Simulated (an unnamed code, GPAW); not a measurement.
# Work function of S/Mo(110) at several levels

How far do functional and basis move the work function of S/Mo(110)?

Method: unnamed-code plane waves; slab in vacuum with a dipole correction, relaxation; PAW set soft_1, in the first sound run; inputs show where later runs differ, in GPAW 26.7.0 and the unnamed code.

### Step 1. Starting point

The cell holds 5 atoms: 4 Mo and 1 S. Its edges and angles: a = 2.728 Å, b = 2.728 Å, c = 26.899 Å, α = 90.0°, β = 90.0°, γ = 70.5°. Vacuum lies along c.

Coordinates:

```cif
data_structure
_symmetry_space_group_name_H-M 'P 1'
_symmetry_Int_Tables_number 1
_cell_length_a 2.7280
_cell_length_b 2.7280
_cell_length_c 26.8992
_cell_angle_alpha 90.000
_cell_angle_beta 90.000
_cell_angle_gamma 70.529
_cell_volume 188.73
loop_
_atom_site_label
_atom_site_type_symbol
_atom_site_fract_x
_atom_site_fract_y
_atom_site_fract_z
_atom_site_occupancy
Mo1 Mo 0.00000 0.00000 0.33458 1
Mo2 Mo 0.50000 0.50000 0.41739 1
Mo3 Mo 0.00000 0.00000 0.50019 1
Mo4 Mo 0.50000 0.50000 0.58300 1
S5 S 0.00000 0.00000 0.66542 1
```

### Step 2. Relaxation

Forces are removed first; all later runs use this geometry. The lowest 2 atoms are held at bulk positions and keep their forces.

File input.yaml:

```yaml
crystal:
  lattice:
    - [2.2273863607, -1.575, 0.0]
    - [2.2273863607, 1.575, 0.0]
    - [0.0, 0.0, 26.8991514706]
  atoms:
    - { symbol: Mo, position: [0.0, 0.0, 0.3345830447] }
    - { symbol: Mo, position: [0.5, 0.5, 0.4173881237] }
    - { symbol: Mo, position: [0.0, 0.0, 0.5001932026] }
    - { symbol: Mo, position: [0.5, 0.5, 0.5829982815] }
    - { symbol: S, position: [0.0, 0.0, 0.6654169553] }
kpoints:
  mp_grid: { grid: [12, 12, 1] }
hamiltonian:
  xc: pbe
  pseudopotentials: { kind: paw, paw: { folder: soft_1 } }
scf:
  occupations: { method: fermi_dirac, width: 0.1 }
efield:
  axis: 3
  dipole_correction: true
  ramp_width: 0.05
relax:
  f_tol: 0.02
  max_steps: 60
  constraints: [{ sites: [0, 1] }]
output:
  write_potential: true
  write_density: true
  volumetric_format: npy
```

The run is started by

```console
> dft run input.yaml --threads 4 --pin off --max-ram 8192MiB --backend cpu --events-out ev --progress --plain --runs-dir out
```

Numbers of over 12 decimals in the logs are rounded to 6 here.

What it wrote:

```text
Engine: dft, aarch64-unknown-linux-gnu
Pseudopotentials: kind: paw
Pseudopotential: Mo, paw, valence charge 14, recommended cutoff 420 eV (normal), soft_1/Mo.paw
Pseudopotential: S, paw, valence charge 6, recommended cutoff 420 eV (normal), soft_1/S.paw
Functional definition: PBE
  parameter kappa = 0.804
  parameter beta = 0.066725
  exchange = pbe_x(kappa = kappa, mu = beta*pi^2/3)
  correlation = pbe_c(beta = beta)
Crystal: 5 atoms, lattice volume = 188.732 Å³
Basis set: ecut = 420 eV, 3751 PW (Γ), exchange–correlation on 40×40×360 points (8 copies of the dense FFT grid, shifted against one another)
Bands: 38, of which v1, the nominal top of the filled ones, is band 31 counted from 1 (30 counted from 0)
Symmetry: 4 space group operations
Space group: Cmm2 (ITA 35), of the structure as read, at distance tolerance 5.7e-5 Å
k-points: 43 of 144
Non-local potential: Mo, projectors of the file, l = 0: 3, l = 1: 2, l = 2: 2, l = 3: 1
Non-local potential: S, projectors of the file, l = 0: 2, l = 1: 2, l = 2: 1
PAW form: soft (Blöchl's): semilocal exchange-correlation on the pseudo side does not see the compensation charge
PAW one-centre angular grid: Mo, 590 points (default); XC on 64 Gauss nodes
PAW one-centre angular grid: S, 110 points (default); XC on 64 Gauss nodes
Initial density: superposition of atomic densities (neutral atoms: chi_scale 0, normalization atom)
Initial wavefunctions: pseudopotential atomic-orbital guess
Functional: x = pbe(κ = 0.804, μ = 0.219515), c = pbe(β = 0.066725)
SCF iter   1: F=—  HF=-20727.487530 eV  |F-HF|=—  |Δ(HF+E_count)|=         —  Δρ=6.15e-2  dr2=2.18e1  ethr=3.10e-3  p=0.000 e·Å  D=7.48e-9 V/Å  ΔV_dip=-0.00 eV  dr2_dipole=6.44e-1  V_vac-E_F(+/−)=6.00/6.00 eV  ⟨swp⟩=10.8  Hψ=18886  notcnv=0  defer=17
efield: sawtooth ramp at fractional position 0.9750 (placed from the atoms, in the widest stretch of the axis that holds none; the zero of the levels goes with the place), width 0.0500; the density the first Hamiltonian is built on has a dipole p = 0.000 e·Å; the dipole correction subtracts the counter field D = 7.48e-9 V/Å, which shifts the + side's vacuum level by -0.00 eV against the − side's; the planar-averaged density in the ramp window peaks in size at 7.3e-7 e/Å³
automatic band count: the SCF goes on with 45 bands, as 38 were too few: the levels above may hold too much charge
preconditioner: auto → LDOS  [metal: Δε(μ)=0.024 eV  Ē_g=6.850 eV  σ=0.100 eV  W_gap=0.06  n_scr=18 (ndim 8)  ℏωp=14.8 eV  f_vac=0.528  D(μ)=4.42/eV (n_scr^D=16)  β→1.0]
SCF iter   2: F=—  HF=-20725.222037 eV  |F-HF|=—  |Δ(HF+E_count)|=    2.27e0  Δρ=3.72e-2  dr2=4.07e0  ethr=3.10e-3  p=-0.010 e·Å  D=-9.68e-3 V/Å  ΔV_dip=0.26 eV  dr2_dipole=2.20e-1  V_vac-E_F(+/−)=4.86/4.60 eV  ⟨swp⟩=3.5  Hψ=5282  notcnv=0  defer=46
SCF iter   3: F=—  HF=-20724.452675 eV  |F-HF|=—  |Δ(HF+E_count)|=   7.69e-1  Δρ=8.53e-3  dr2=3.90e-1  ethr=3.10e-3  p=-0.002 e·Å  D=-1.62e-3 V/Å  ΔV_dip=0.04 eV  dr2_dipole=1.51e-2  V_vac-E_F(+/−)=5.00/4.96 eV  ⟨swp⟩=3.2  Hψ=4706  notcnv=0  defer=40
SCF iter   4: F=—  HF=-20724.383133 eV  |F-HF|=—  |Δ(HF+E_count)|=   6.95e-2  Δρ=2.52e-3  dr2=3.81e-2  ethr=6.30e-4  p=-0.007 e·Å  D=-7.15e-3 V/Å  ΔV_dip=0.19 eV  dr2_dipole=8.72e-3  V_vac-E_F(+/−)=4.93/4.74 eV  ⟨swp⟩=3.5  Hψ=3962  notcnv=0  defer=40
SCF iter   5: F=—  HF=-20724.378334 eV  |F-HF|=—  |Δ(HF+E_count)|=   4.80e-3  Δρ=6.97e-4  dr2=2.13e-3  ethr=6.15e-5  p=-0.007 e·Å  D=-6.46e-3 V/Å  ΔV_dip=0.17 eV  dr2_dipole=2.84e-4  V_vac-E_F(+/−)=4.87/4.70 eV  ⟨swp⟩=2.2  Hψ=2874  notcnv=0  defer=40
SCF iter   6: F=—  HF=-20724.378802 eV  |F-HF|=—  |Δ(HF+E_count)|=   4.68e-4  Δρ=2.28e-4  dr2=1.81e-4  ethr=3.43e-6  p=-0.008 e·Å  D=-7.37e-3 V/Å  ΔV_dip=0.20 eV  dr2_dipole=3.71e-6  V_vac-E_F(+/−)=4.86/4.66 eV  ⟨swp⟩=2.6  Hψ=3157  notcnv=0  defer=40
SCF iter   7: F=—  HF=-20724.378834 eV  |F-HF|=—  |Δ(HF+E_count)|=   3.16e-5  Δρ=9.08e-5  dr2=3.53e-5  ethr=2.91e-7  p=-0.008 e·Å  D=-7.99e-3 V/Å  ΔV_dip=0.21 eV  dr2_dipole=6.16e-6  V_vac-E_F(+/−)=4.86/4.65 eV  ⟨swp⟩=2.2  Hψ=2470  notcnv=0  defer=40
SCF iter   8: F=—  HF=-20724.378847 eV  |F-HF|=—  |Δ(HF+E_count)|=   1.31e-5  Δρ=4.80e-5  dr2=1.05e-5  ethr=1.61e-8  p=-0.009 e·Å  D=-8.51e-3 V/Å  ΔV_dip=0.23 eV  dr2_dipole=5.67e-7  V_vac-E_F(+/−)=4.86/4.63 eV  ⟨swp⟩=13.6  Hψ=16285  notcnv=0
SCF iter   9: F=-20724.378847 eV  HF=-20724.378847 eV  |F-HF|=1.42e-7  |Δ(HF+E_count)|=   1.84e-8  Δρ=9.96e-6  dr2=4.53e-7  ethr=1.61e-8  p=-0.009 e·Å  D=-8.77e-3 V/Å  ΔV_dip=0.24 eV  dr2_dipole=1.37e-10  V_vac-E_F(+/−)=4.86/4.62 eV  ⟨swp⟩=12.9  Hψ=15073  notcnv=0
SCF 1 converged in 9 iterations: F = -20724.378847 eV  dr2 = 4.53e-7
  greatest PAW one-centre occupation: 0.999 electrons in one spin orbital (limit 2), on the Mo atom at site 1 (counted from 0), in its partial waves of l = 0
relax step   1: F+E_penalty+E_count = -20724.37884691 eV  Δ(F+E_penalty+E_count) = +0.000e0 eV  max|allowed force component| = 1.336e0 eV/Å  Δτ_max = 0.0000 Å  (9 SCF iters, dr2 threshold 1.00e-5 eV, accepted)
Bands: 45, of which v1, the nominal top of the filled ones, is band 31 counted from 1 (30 counted from 0)
Initial density: handed on by an earlier stage of this run
Initial wavefunctions: those handed on with the density
iter 1 solved again at ethr=3.63e-4 eV; its pass at ethr=3.10e-3 eV (dr2=2.25e-1 eV) is discarded
SCF iter   1: F=—  HF=-20724.703370 eV  |F-HF|=—  |Δ(HF+E_count)|=         —  Δρ=8.01e-3  dr2=2.58e-1  ethr=3.63e-4  p=-0.009 e·Å  D=-8.77e-3 V/Å  ΔV_dip=0.24 eV  dr2_dipole=3.06e-4  V_vac-E_F(+/−)=4.84/4.60 eV  ⟨swp⟩=1.3  Hψ=8502  notcnv=0  defer=44
efield: sawtooth ramp at fractional position 0.9750 (handed on by an earlier solve), width 0.0500; the density the first Hamiltonian is built on has a dipole p = -0.009 e·Å; the dipole correction subtracts the counter field D = -8.77e-3 V/Å, which shifts the + side's vacuum level by +0.24 eV against the − side's; the planar-averaged density in the ramp window peaks in size at 6.6e-7 e/Å³
eigensolver tolerance schedule calibrated: the retry pair's looser diagonalisation under-reported the residual by θ = 0.13 (0.14/decade); ethr = c·dr2/N_el runs at the constant in force after the calibration composes with the one it found (an armed cap, an earlier calibration), c = 5.4e-2
preconditioner: auto → LDOS  [metal: Δε(μ)=0.029 eV  Ē_g=6.579 eV  σ=0.100 eV  W_gap=0.07  n_scr=18 (ndim 8)  ℏωp=14.8 eV  f_vac=0.539  D(μ)=3.77/eV (n_scr^D=16)  β→1.0]
[...]
efield: sawtooth ramp at fractional position 0.9750 (handed on by an earlier solve), width 0.0500; the density the first Hamiltonian is built on has a dipole p = 0.002 e·Å; the dipole correction subtracts the counter field D = 1.98e-3 V/Å, which shifts the + side's vacuum level by -0.05 eV against the − side's; the planar-averaged density in the ramp window peaks in size at 9.8e-7 e/Å³
eigensolver tolerance schedule: the retry pair's looser diagonalisation over-reported the residual by 0.29 of it (diagonalisation noise at 0.12 of the residual, at the tolerance the schedule requests for it); recorded, not acted on — ethr = c·dr2/N_el stays at c = 1.0e-1
preconditioner: auto → LDOS  [metal: Δε(μ)=0.085 eV  Ē_g=6.722 eV  σ=0.100 eV  W_gap=0.20  n_scr=18 (ndim 8)  ℏωp=14.8 eV  f_vac=0.547  D(μ)=3.70/eV (n_scr^D=16)  β→1.0]
SCF iter   2: F=—  HF=-20724.711866 eV  |F-HF|=—  |Δ(HF+E_count)|=   1.29e-2  Δρ=3.84e-3  dr2=7.32e-2  ethr=6.51e-4  p=0.013 e·Å  D=1.21e-2 V/Å  ΔV_dip=-0.32 eV  dr2_dipole=9.99e-4  V_vac-E_F(+/−)=4.31/4.64 eV  ⟨swp⟩=2.7  Hψ=3137  notcnv=0  defer=44
SCF iter   3: F=—  HF=-20724.699728 eV  |F-HF|=—  |Δ(HF+E_count)|=   1.21e-2  Δρ=1.73e-3  dr2=1.56e-2  ethr=1.18e-4  p=0.006 e·Å  D=5.46e-3 V/Å  ΔV_dip=-0.15 eV  dr2_dipole=5.06e-4  V_vac-E_F(+/−)=4.47/4.62 eV  ⟨swp⟩=3.0  Hψ=3939  notcnv=0  defer=44
SCF iter   4: F=—  HF=-20724.696072 eV  |F-HF|=—  |Δ(HF+E_count)|=   3.66e-3  Δρ=3.79e-4  dr2=4.78e-4  ethr=2.52e-5  p=0.008 e·Å  D=7.39e-3 V/Å  ΔV_dip=-0.20 eV  dr2_dipole=1.78e-6  V_vac-E_F(+/−)=4.43/4.63 eV  ⟨swp⟩=2.2  Hψ=2959  notcnv=0  defer=46
SCF iter   5: F=—  HF=-20724.695970 eV  |F-HF|=—  |Δ(HF+E_count)|=   1.02e-4  Δρ=7.27e-5  dr2=1.88e-5  ethr=7.71e-7  p=0.008 e·Å  D=7.76e-3 V/Å  ΔV_dip=-0.21 eV  dr2_dipole=4.32e-8  V_vac-E_F(+/−)=4.42/4.63 eV  ⟨swp⟩=2.7  Hψ=3265  notcnv=0  defer=46
SCF iter   6: F=-20724.695971 eV  HF=-20724.695970 eV  |F-HF|=1.38e-6  |Δ(HF+E_count)|=   4.44e-8  Δρ=2.91e-5  dr2=9.71e-7  ethr=3.03e-8  p=0.008 e·Å  D=7.73e-3 V/Å  ΔV_dip=-0.21 eV  dr2_dipole=1.75e-8  V_vac-E_F(+/−)=4.42/4.63 eV  ⟨swp⟩=13.7  Hψ=16515  notcnv=0
SCF 3 converged in 6 iterations: F = -20724.695971 eV  dr2 = 9.71e-7
  Residual-converged pass: ⟨swp⟩=1.0  Hψ=2108  notcnv=0  max |occ|·‖R‖ = 7.0e-9 eV (tolerance 1.0e-8 eV)  dr2=9.71e-7  dr2_onsite=2.61e-8  max |Δocc| = 9.9e-11
relax step   3: F+E_penalty+E_count = -20724.69597120 eV  Δ(F+E_penalty+E_count) = -1.789e-2 eV  max|allowed force component| = 5.965e-1 eV/Å  Δτ_max = 0.1940 Å  (6 SCF iters, dr2 threshold 2.01e-5 eV, accepted)
[...]
relax step   4: F+E_penalty+E_count = -20724.71694466 eV  Δ(F+E_penalty+E_count) = -2.097e-2 eV  max|allowed force component| = 6.200e-3 eV/Å  Δτ_max = 0.0676 Å  (5 SCF iters, dr2 threshold 6.41e-5 eV, accepted)
iter 1 solved again at ethr=4.08e-9 eV; its pass at ethr=3.10e-3 eV (dr2=2.53e-6 eV) is discarded
SCF iter   1: F=—  HF=-20724.716931 eV  |F-HF|=—  |Δ(HF+E_count)|=         —  Δρ=2.23e-5  dr2=2.53e-6  ethr=4.08e-9  p=0.006 e·Å  D=5.67e-3 V/Å  ΔV_dip=-0.15 eV  dr2_dipole=3.64e-7  V_vac-E_F(+/−)=4.47/4.62 eV  ⟨swp⟩=1.0  Hψ=4915  notcnv=0  defer=48
efield: sawtooth ramp at fractional position 0.9750 (handed on by an earlier solve), width 0.0500; the density the first Hamiltonian is built on has a dipole p = 0.006 e·Å; the dipole correction subtracts the counter field D = 5.67e-3 V/Å, which shifts the + side's vacuum level by -0.15 eV against the − side's; the planar-averaged density in the ramp window peaks in size at 6.3e-7 e/Å³
preconditioner: auto → LDOS  [metal: Δε(μ)=0.015 eV  Ē_g=6.662 eV  σ=0.100 eV  W_gap=0.04  n_scr=18 (ndim 8)  ℏωp=14.8 eV  f_vac=0.544  D(μ)=3.68/eV (n_scr^D=16)  β→1.0]
SCF iter   2: F=—  HF=-20724.716947 eV  |F-HF|=—  |Δ(HF+E_count)|=   1.57e-5  Δρ=2.01e-5  dr2=2.23e-6  ethr=4.08e-9  p=0.006 e·Å  D=5.70e-3 V/Å  ΔV_dip=-0.15 eV  dr2_dipole=1.82e-9  V_vac-E_F(+/−)=4.47/4.62 eV  ⟨swp⟩=2.0  Hψ=3065  notcnv=0  defer=48
SCF iter   3: F=-20724.716947 eV  HF=-20724.716947 eV  |F-HF|=2.65e-8  |Δ(HF+E_count)|=   2.81e-7  Δρ=3.78e-6  dr2=4.89e-8  ethr=1.61e-10  p=0.006 e·Å  D=5.69e-3 V/Å  ΔV_dip=-0.15 eV  dr2_dipole=4.62e-9  V_vac-E_F(+/−)=4.47/4.62 eV  ⟨swp⟩=10.8  Hψ=15499  notcnv=0
SCF 5 converged in 3 iterations: F = -20724.716947 eV  dr2 = 4.89e-8
relax step   5: F+E_penalty+E_count = -20724.71694686 eV  Δ(F+E_penalty+E_count) = -2.200e-6 eV  max|allowed force component| = 6.084e-3 eV/Å  Δτ_max = 0.0000 Å  (3 SCF iters, accepted)
NSCF: frozen V_eff on 43 k-points
the band table was solved once a step of the walk had ended and its energy, with any forces and stress, was formed, with the checks that follow a solve (11466 applications of the Hamiltonian). They found nothing against the state; the energy, forces and stress were not computed again (output.eigenvalues in the input reference)
WARN: The input density's exchange-correlation potential varies sharply where the density is thin. Do not read a vacuum level from v_tot or v_xc, or from such a field of the output density. On a cell that repeats whose density bears no net charge and no dipole along the vacuum's axis use v_es (v_loc + v_h of the components); under efield.dipole_correction with no amplitude use v_es + v_field, which holds any external [...]
SCF converged after 3 iterations
Free energy (F): -20724.716947 eV
Harris-Foulkes:  -20724.716947 eV  (|F-HF|=2.65e-8)
Internal energy: -20724.590971 eV  (E = F + TS)
E sigma→0 (E₀):  -20724.653959 eV
Entropy (-TS):   -0.125976 eV (-25.195 meV/atom)
Fermi energy:    5.216334 eV
Dipole field:    D = 0.005594 V/Å  (p = 0.005835 e·Å, saw-weighted, corrected)
Work function:   Φ+ = 4.4716 eV   Φ− = 4.6221 eV
Levels:          The Fermi level and band energies are counted from a zero that moves with the ramp; work functions are not
--- Per-component energies (eV) ---
  E_band       = -1125.516835
  E_kinetic    = 1792.800604
  E_local      = -91609.082492  (includes V_loc(G=0)·N_el)
  E_nonlocal   = 629.331708
  E_hartree    = 44834.900923
  E_xc         = -792.255304
  E_vxc        = -959.477205  (∫ρ·V_xc dr)
  E_paw        = -13456.129256  (= ΣΔE_a)
  E_vpaw       = -649.107815  (= ΣTr[D̂ρ^β])
  E_aug_tail   = 0.000196  (compensation charges beyond the density's cutoff)
  E_efield     = 0.000016  (sawtooth field / dipole correction)
  E_vefield    = 0.204797  (∫n·V_field dr)
  E_ewald      = 37875.842635
  E_smearing   = -0.125976  (= −TS)
  E_closure    = -0.000000  (closes the sum)
  Σ components = -20724.716947   (vs F -20724.716947, Δ=0.00e0)
--- Forces (eV/Å), atoms counted from 1 ---
  atom   1  Mo     0.00000000     0.00000000     0.63360202
  atom   2  Mo     0.00000000     0.00000000    -0.63938169
  atom   3  Mo     0.00000000     0.00000000     0.00608432
  atom   4  Mo     0.00000000     0.00000000     0.00523777
  atom   5  S      0.00000000     0.00000000    -0.00554054
  max |Σ_I F_I| component: 1.88e-6 eV/Å
--- Band table (eV; the first three rows and the last of 43) ---
  k-point 0: bands = [... 27 lower, 3.6020, 3.8142, 4.3641, 4.6505, 5.7336, 6.0685, 6.3772, 6.4678, ... 10 higher]
  k-point 1: bands = [... 27 lower, 3.5890, 3.9007, 4.1393, 4.8349, 5.4441, 5.6829, 6.1787, 6.3896, ... 10 higher]
  k-point 2: bands = [... 27 lower, 3.3440, 3.6003, 4.3920, 4.6949, 5.2236, 5.5787, 5.8207, 6.2011, ... 10 higher]
  k-point 42: bands = [... 27 lower, 4.2049, 4.2994, 5.1856, 5.8169, 6.2382, 6.2613, 6.7250, 7.8132, ... 10 higher]
--- Relaxed structure (5 steps of the walk, 5 accepted, 0 SCFs on fresh bases) ---
  F+E_penalty+E_count = -20724.71694686 eV   max|allowed force component| = 6.084e-3 eV/Å
  atoms:
    - { symbol: Mo, position: [0.0, 0.0, 0.334583] }
    - { symbol: Mo, position: [0.5, 0.5, 0.417388] }
    - { symbol: Mo, position: [0.0, 0.0, 0.500152] }
    - { symbol: Mo, position: [0.5, 0.5, 0.584909] }
    - { symbol: S, position: [0.0, 0.0, 0.653477] }
```

It took 34 s on 4 threads of Arm Neoverse V2, shared host; peak memory 0.71 GiB; 2.2 min of CPU time.

Step by step:

```tsv
step	energy less that of the first step (eV)	largest force component (eV/Å)
1	0.0000	1.3362
2	-0.2992	0.5670
3	-0.3171	0.5965
4	-0.3381	0.0062
5	-0.3381	0.0061
```

Forces are held to the 4 operations that the run works with; a distortion that breaks them can't arise in this run.

The atoms that moved most (Å):

```tsv
atom	dx	dy	dz	length
S5	0.000	0.000	-0.321	0.321
Mo4	0.000	0.000	0.051	0.051
```

The relaxed structure:

```
Mo S
1.0
     2.22739   -1.57500    0.00000
     2.22739    1.57500    0.00000
     0.00000    0.00000   26.89915
Mo S
4 1
Direct
  0.00000 0.00000 0.33458
  0.50000 0.50000 0.41739
  0.00000 0.00000 0.50015
  0.50000 0.50000 0.58491
  0.00000 0.00000 0.65348
```

This step gave:

| Quantity | Value |
| --- | --- |
| free energy | -20724.7169 eV |
| smearing term TS | 0.1260 eV |
| symmetry operations | 4 |
| upper work function | 4.472 eV |
| lower work function | 4.622 eV |
| dipole along the normal | 0.005835 e·Å |
| dipole field | 0.005594 V/Å |
| vacuum level above | 9.688 eV |
| vacuum level below | 9.838 eV |

The electrostatic potential energy of an electron (with the applied field's), less the Fermi level, planar mean oscillates, so the rows of the table below give means over windows of 2.24 Å about each position, cut where the curve ends. Its maxima inside the range that stand out by 2 % of the span (Å: eV): 10.2: -2.20, 12.4: -2.39, 14.6: -1.95, 16.7: -5.11. Its minima: 9.0: -22.6, 11.2: -23.0, 13.4: -23.0, 15.7: -23.3, 17.5: -12.7.

Table of electrostatic potential energy of an electron (with the applied field's), less the Fermi level, planar mean by z; means over each step:

```tsv
z (Å)	electrostatic potential energy of an electron (with the applied field's), less the Fermi level, planar mean (eV)
1.12	4.61
3.36	4.62
5.60	4.57
7.84	-3.96
10.08	-12.5
12.32	-12.7
14.56	-12.2
16.80	-12.6
19.04	1.70
21.28	4.47
23.52	4.47
25.76	4.48
```

The valence density, planar mean oscillates, so the rows of the table below give means over windows of 2.24 Å about each position, cut where the curve ends. Its maxima inside the range that stand out by 2 % of the span (Å: e/Å³): 9.0: 1.62, 11.2: 1.62, 13.4: 1.62, 15.7: 1.63, 17.2: 0.540. Its minima: 10.2: 0.326, 12.4: 0.327, 14.6: 0.306, 16.7: 0.436.

Valence density, planar mean against z; means over each step:

z (Å), valence density, planar mean (e/Å³) and a bar:
```
     3.36       0.00 
     5.60       0.00 
     7.84       0.41 ##############
    10.08       0.90 ##############################
    12.32       0.90 ##############################
    14.56       0.86 #############################
    16.80       0.75 #########################
    19.04       0.12 ####
    21.28       0.00
```

The relaxation lowered the energy of the cell by 0.338 eV.

[end of part 1 of 3]

[Logs are printed without paths, hosts, clocks, repeated set-up lines and the standing remarks that a program may print on its own settings, such as how far it seeks lower states.]

[Hosts, paths, dates, database ids (printed as entryN), source tags and the programs' standing remarks are cut or masked in the printed files.]
